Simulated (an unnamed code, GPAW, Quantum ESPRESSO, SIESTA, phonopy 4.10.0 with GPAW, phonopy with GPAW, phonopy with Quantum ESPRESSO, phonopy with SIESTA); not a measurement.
# AgSnI3 (Pm-3m): frozen phonons in the unit cell, part 3 of 3

Wanted: relaxed cell and Γ modes of AgSnI3 (Pm-3m), from more than one program.

unnamed code; DFT PBEsol, scalar-relativistic, plane waves, PAW (first level; the others are named where they enter).

So far, highest optical zone-centre mode (no LO-TO term) (cm⁻¹): step 5 (linear response in the unnamed code, PBEsol) 109; step 7 (from forces to phonons, Quantum ESPRESSO PBEsol) 111.

The structure was built from a prototype and need not be the compound's stable phase.

## 10. Force constants by phonopy, GPAW LDA

Level of this step: DFT LDA, scalar-relativistic, plane waves, GPAW PAW setups (phonopy 4.10.0 with GPAW).

phonons.py

```python
import numpy as np
import phonopy

ph = phonopy.load('phonopy_disp.yaml', produce_fc=False, is_nac=False)
f = np.load('forces.npy')
ph.forces = f - f.mean(axis=1, keepdims=True)
ph.produce_force_constants()
ph.symmetrize_force_constants()
ph.run_qpoints([[0, 0, 0]])
print('THz', np.round(ph.qpoints.frequencies[0], 3))
ph.set_irreps([0, 0, 0], degeneracy_tolerance=0.05)
ph.show_irreps()
```

Run with:

```
> python phonons.py
```

What it wrote:

```text
THz [-1.828 -1.828 -1.828 -0.782 -0.782 -0.782 -0.     0.     0.     0.748
  0.748  0.748  3.054  3.054  3.054]

-------------------------------
  Irreducible representations
-------------------------------
q-point: [0. 0. 0.]
Point group: m-3m
Point group at q-point: m-3m

Original rotation matrices:

     1         2         3         4         5         6
 --------  --------  --------  --------  --------  --------
  1  0  0  -1  0  0   0 -1  0   0  1  0  -1  0  0   1  0  0
  0  1  0   0 -1  0   1  0  0  -1  0  0   0 -1  0   0  1  0
  0  0  1   0  0 -1   0  0  1   0  0 -1   0  0  1   0  0 -1

     7         8         9        10        11        12
 --------  --------  --------  --------  --------  --------
  0  1  0   0 -1  0   1  0  0  -1  0  0   0 -1  0   0  1  0
 -1  0  0   1  0  0   0 -1  0   0  1  0  -1  0  0   1  0  0
  0  0  1   0  0 -1   0  0 -1   0  0  1   0  0 -1   0  0  1

    13        14        15        16        17        18
 --------  --------  --------  --------  --------  --------
 -1  0  0   1  0  0   0  1  0   0 -1  0   0  0  1   0  0 -1
  0  1  0   0 -1  0   1  0  0  -1  0  0   1  0  0  -1  0  0
  0  0 -1   0  0  1   0  0 -1   0  0  1   0  1  0   0 -1  0

    19        20        21        22        23        24
 --------  --------  --------  --------  --------  --------
  0  0  1   0  0 -1   0  0  1   0  0 -1   0  0  1   0  0 -1
  0 -1  0   0  1  0  -1  0  0   1  0  0   0  1  0   0 -1  0
  1  0  0  -1  0  0   0 -1  0   0  1  0  -1  0  0   1  0  0

    25        26        27        28        29        30
 --------  --------  --------  --------  --------  --------
  0  0 -1   0  0  1   0  0 -1   0  0  1   0  0 -1   0  0  1
  1  0  0  -1  0  0   0 -1  0   0  1  0  -1  0  0   1  0  0
  0 -1  0   0  1  0  -1  0  0   1  0  0   0  1  0   0 -1  0

    31        32        33        34        35        36
 --------  --------  --------  --------  --------  --------
  0  0 -1   0  0  1   0  1  0   0 -1  0   1  0  0  -1  0  0
[...]
37        38        39        40        41        42
 --------  --------  --------  --------  --------  --------
[...]
43        44        45        46        47        48
 --------  --------  --------  --------  --------  --------
[...]
Transformation matrix:

 1.000  0.000  0.000
 0.000  1.000  0.000
 0.000  0.000  1.000

Rotation matrices after transformation matrix:

     E         i        C4        S4       C4^2       sgh
 --------  --------  --------  --------  --------  --------
[...]
C4        S4       C4^2       sgh       C2        sgd
 --------  --------  --------  --------  --------  --------
[...]
C4^2       sgh       C2        sgd       C3        S6
 --------  --------  --------  --------  --------  --------
[...]
C2        sgd       C3        S6        C4        S4
 --------  --------  --------  --------  --------  --------
[...]
C3        S6        C2        sgd       C3        S6
 --------  --------  --------  --------  --------  --------
[...]
C4        S4        C3        S6        C4        S4
 --------  --------  --------  --------  --------  --------
[...]
0  1  0   0 -1  0   0  0  1   0  0 -1   0  0  1   0  0 -1
  1  0  0  -1  0  0   1  0  0  -1  0  0   0 -1  0   0  1  0

    C3        S6        C2        sgd       C3        S6
 --------  --------  --------  --------  --------  --------
  0 -1  0   0  1  0  -1  0  0   1  0  0   0 -1  0   0  1  0
  0  0  1   0  0 -1   0  0  1   0  0 -1   0  0 -1   0  0  1
 -1  0  0   1  0  0   0  1  0   0 -1  0   1  0  0  -1  0  0

    C2        sgd       C3        S6        C4        S4
 --------  --------  --------  --------  --------  --------
 -1  0  0   1  0  0   0  1  0   0 -1  0   1  0  0  -1  0  0
  0  0 -1   0  0  1   0  0 -1   0  0  1   0  0 -1   0  0  1
  0 -1  0   0  1  0  -1  0  0   1  0  0   0  1  0   0 -1  0

Character table:

  1 (  -1.828): T1u
    ( 3,   0.0) ( 3, 180.0) ( 1,   0.0) ( 1, 180.0) ( 1, 180.0) ( 1,   0.0)
    ( 1,   0.0) ( 1, 180.0) ( 1, 180.0) ( 1,   0.0) ( 1, 180.0) ( 1,   0.0)
    ( 1, 180.0) ( 1,   0.0) ( 1, 180.0) ( 1,   0.0) ( 0,   0.0) ( 0,   0.0)
    ( 1, 180.0) ( 1,   0.0) ( 0,   0.0) ( 0,   0.0) ( 1,   0.0) ( 1, 180.0)
    ( 0,   0.0) ( 0,   0.0) ( 1, 180.0) ( 1,   0.0) ( 0,   0.0) ( 0,   0.0)
    ( 1,   0.0) ( 1, 180.0) ( 0,   0.0) ( 0,   0.0) ( 1,   0.0) ( 1, 180.0)
    ( 0,   0.0) ( 0,   0.0) ( 1, 180.0) ( 1,   0.0) ( 0,   0.0) ( 0,   0.0)
    ( 1, 180.0) ( 1,   0.0) ( 0,   0.0) ( 0,   0.0) ( 1,   0.0) ( 1, 180.0)

  4 (  -0.782): T2u
    ( 3,   0.0) ( 3, 180.0) ( 1, 180.0) ( 1,   0.0) ( 1, 180.0) ( 1,   0.0)
    ( 1, 180.0) ( 1,   0.0) ( 1, 180.0) ( 1,   0.0) ( 1,   0.0) ( 1, 180.0)
    ( 1, 180.0) ( 1,   0.0) ( 1,   0.0) ( 1, 180.0) ( 0,   0.0) ( 0,   0.0)
    ( 1,   0.0) ( 1, 180.0) ( 0,   0.0) ( 0,   0.0) ( 1, 180.0) ( 1,   0.0)
    ( 0,   0.0) ( 0,   0.0) ( 1,   0.0) ( 1, 180.0) ( 0,   0.0) ( 0,   0.0)
    ( 1, 180.0) ( 1,   0.0) ( 0,   0.0) ( 0,   0.0) ( 1, 180.0) ( 1,   0.0)
    ( 0,   0.0) ( 0,   0.0) ( 1,   0.0) ( 1, 180.0) ( 0,   0.0) ( 0,   0.0)
    ( 1,   0.0) ( 1, 180.0) ( 0,   0.0) ( 0,   0.0) ( 1, 180.0) ( 1,   0.0)

  7 (  -0.000): T1u
[...]
10 (   0.748): T1u
[...]
13 (   3.054): T1u
    ( 3,   0.0) ( 3, 180.0) ( 1,   0.0) ( 1, 180.0) ( 1, 180.0) ( 1,   0.0)
    ( 1,   0.0) ( 1, 180.0) ( 1, 180.0) ( 1,   0.0) ( 1, 180.0) ( 1,   0.0)
    ( 1, 180.0) ( 1,   0.0) ( 1, 180.0) ( 1,   0.0) ( 0,   0.0) ( 0,   0.0)
    ( 1, 180.0) ( 1,   0.0) ( 0,   0.0) ( 0,   0.0) ( 1,   0.0) ( 1, 180.0)
    ( 0,   0.0) ( 0,   0.0) ( 1, 180.0) ( 1,   0.0) ( 0,   0.0) ( 0,   0.0)
    ( 1,   0.0) ( 1, 180.0) ( 0,   0.0) ( 0,   0.0) ( 1,   0.0) ( 1, 180.0)
    ( 0,   0.0) ( 0,   0.0) ( 1, 180.0) ( 1,   0.0) ( 0,   0.0) ( 0,   0.0)
    ( 1, 180.0) ( 1,   0.0) ( 0,   0.0) ( 0,   0.0) ( 1,   0.0) ( 1, 180.0)
```

Worked out from the results:

```yaml
highest_optical_zone_centre_mode_no_lo_to_term: 101.9 cm⁻¹
lowest_optical_zone_centre_mode: -60.98 cm⁻¹
```

No LO-TO term; unit eigenvectors of the mass-weighted matrix. The modes at Γ (shares of kinetic energy by element, %) (negative means imaginary):

```tsv
mode	frequency (cm⁻¹)	symmetry	Ag %	Sn %	I %
1	-61.0	T1u	75	0	25
2	-61.0	T1u	75	0	25
3	-61.0	T1u	75	0	25
4	-26.1	T2u	0	0	100
5	-26.1	T2u	0	0	100
6	-26.1	T2u	0	0	100
7	0.0	T1u	18	20	63
8	0.0	T1u	18	20	63
9	0.0	T1u	18	20	63
10	24.9	T1u	8	54	39
11	24.9	T1u	8	54	39
12	24.9	T1u	8	54	39
13	101.9	T1u	0	27	73
14	101.9	T1u	0	27	73
15	101.9	T1u	0	27	73
```

Displacements in mode 1 (-61.0 cm⁻¹), the largest set to 1:
```
Ag1  0.00  1.00  0.95
Sn2  0.00  0.01  0.01
I3   0.00 -0.37 -0.11
I4   0.00 -0.12 -0.35
I5   0.00 -0.37 -0.35
```

Displacements in mode 14 (101.9 cm⁻¹), the largest set to 1:
```
Ag1  0.00  0.00 -0.02
Sn2  0.00  0.09 -0.65
I3   0.00  0.03  1.00
I4   0.00 -0.13 -0.19
I5   0.00  0.03 -0.19
```

The highest optical mode goes from 109 cm⁻¹ in the first level to 102 cm⁻¹ in the same cell, which was relaxed with PBEsol and not with LDA.

## 11. Side by side: unnamed-code PBEsol and GPAW LDA 500

Worked out from the results:

```yaml
root_mean_square_difference: 4.06 cm⁻¹
largest_difference: 6.7 cm⁻¹
```

Optical modes, paired by symmetry label. Frequencies side by side, by row:

```tsv
q (reciprocal lattice)	mode	unnamed-code PBEsol (cm⁻¹)	GPAW LDA 500 (cm⁻¹)
0 0 0	1	-58	-61
0 0 0	2	-58	-61
0 0 0	3	-58	-61
0 0 0	4	-23.2	-26.1
0 0 0	5	-23.2	-26.1
0 0 0	6	-23.2	-26.1
0 0 0	10	26.8	24.9
0 0 0	11	26.8	24.9
0 0 0	12	26.8	24.9
0 0 0	13	108.6	101.9
0 0 0	14	108.6	101.9
0 0 0	15	108.6	101.9
```

The largest difference on the solved modes is 6.7 cm⁻¹, 6.2 % of the first level's highest frequency, on a mode that goes from 109 to 102 cm⁻¹.

## 12. The ladder

Results are set side by side.

Optical modes at the zone centre, no LO-TO term. Levels:

```tsv
level	volume (Å³/atom)	highest (cm⁻¹)	median (cm⁻¹)	lowest optical (cm⁻¹)	imaginary modes	CPU time (s)
unnamed-code PBEsol	41.98	108.6	1.8	-58	6	275.4
Quantum ESPRESSO PBEsol PseudoDojo 74	41.98	110.7	1.1	-58	6	–
GPAW LDA 500	41.98	101.9	-0.6	-61	6	–
```

The highest mode spans 101.9 to 110.7 cm⁻¹ over the rows.

## 13. What came out

```json
{"space group after relaxation": "Pm-3m", "volume per atom": "42.0 Å³", "highest and lowest optical mode, unnamed-code PBEsol": "109 and -58 cm⁻¹", "highest and lowest optical mode, Quantum ESPRESSO PBEsol PseudoDojo 74": "111 and -58 cm⁻¹", "highest and lowest optical mode, GPAW LDA 500": "102 and -61 cm⁻¹", "highest optical zone-centre mode (no LO-TO term) (first level)": "108.6 cm⁻¹"}
```

**Reading.** With unnamed-code PBEsol the optical modes of AgSnI3 at the zone centre run from 58i to 109 cm⁻¹, so the structure is a saddle point at this level. In the first level's cell, Quantum ESPRESSO PBEsol PseudoDojo 74 misses unnamed-code PBEsol by 1.0 %, and GPAW LDA 500, the farthest of those kept, misses it by 3.7 % of its highest frequency (root mean square). Quantum ESPRESSO PBEsol PseudoDojo 74 and GPAW LDA 500 stand 4.4 % apart by the same measure. Imaginary modes count as negative numbers here; near zero a small change of the force constants moves a frequency far, so these shares overstate differences in soft modes and another measure could rank the levels otherwise. Where modes are paired by rank, a crossing of modes can hide larger changes than these shares show. Run on this crystal but set aside and not shown: SIESTA PBEsol SZP (a grid too coarse for forces; it missed the first level by 32 % in the root mean square). Every level has imaginary modes at the zone centre, so this structure is a saddle point. These are harmonic frequencies at zero temperature: anharmonic shifts and linewidths and thermal expansion are left out. Spin-orbit coupling is left out, which can matter for the heavy elements here. In a metal the frequencies hang on the k mesh and the smearing, most of all near Kohn anomalies. The structure is a hypothetical one, built on a prototype. The electrons are smeared by 0.1 eV in the forces, which acts like an electron temperature; in a metal or semimetal, modes can move by several per cent with it and with the k mesh.

Measured cost of this study's runs, whether or not they are used above (AgSnI3, 5 atoms), on shared hosts:

| program | run | level | k-mesh | cutoff | basis | supercell | hardware | runs | wall time |
| --- | --- | --- | --- | --- | --- | --- | --- | --- | --- |
| unnamed code | SCF | PBEsol | 4×4×4 | 420 eV | – | – | 2 threads of Arm Neoverse V2 | 1 | 3.1 s |
| unnamed code | cell relaxation | PBEsol | 6×6×6 | 420 eV | – | – | 2 threads of Arm Neoverse V2 | 2 | 11 to 31 s each |
| unnamed code | DFPT phonons | PBEsol | 6×6×6 | 420 eV | – | – | 2 threads of Arm Neoverse V2 | 1 | 2.3 min |

[Host names and launcher messages were left out of these logs when they were recorded.]

[Logs are printed without paths, hosts, clocks, repeated set-up lines and the standing remarks that a program may print on its own settings, such as how far it seeks lower states.]

[Hosts, paths, dates, database ids (printed as entryN), source tags and the programs' standing remarks are cut or masked in the printed files.]

[This study's Quantum ESPRESSO runs used version 7.5.]
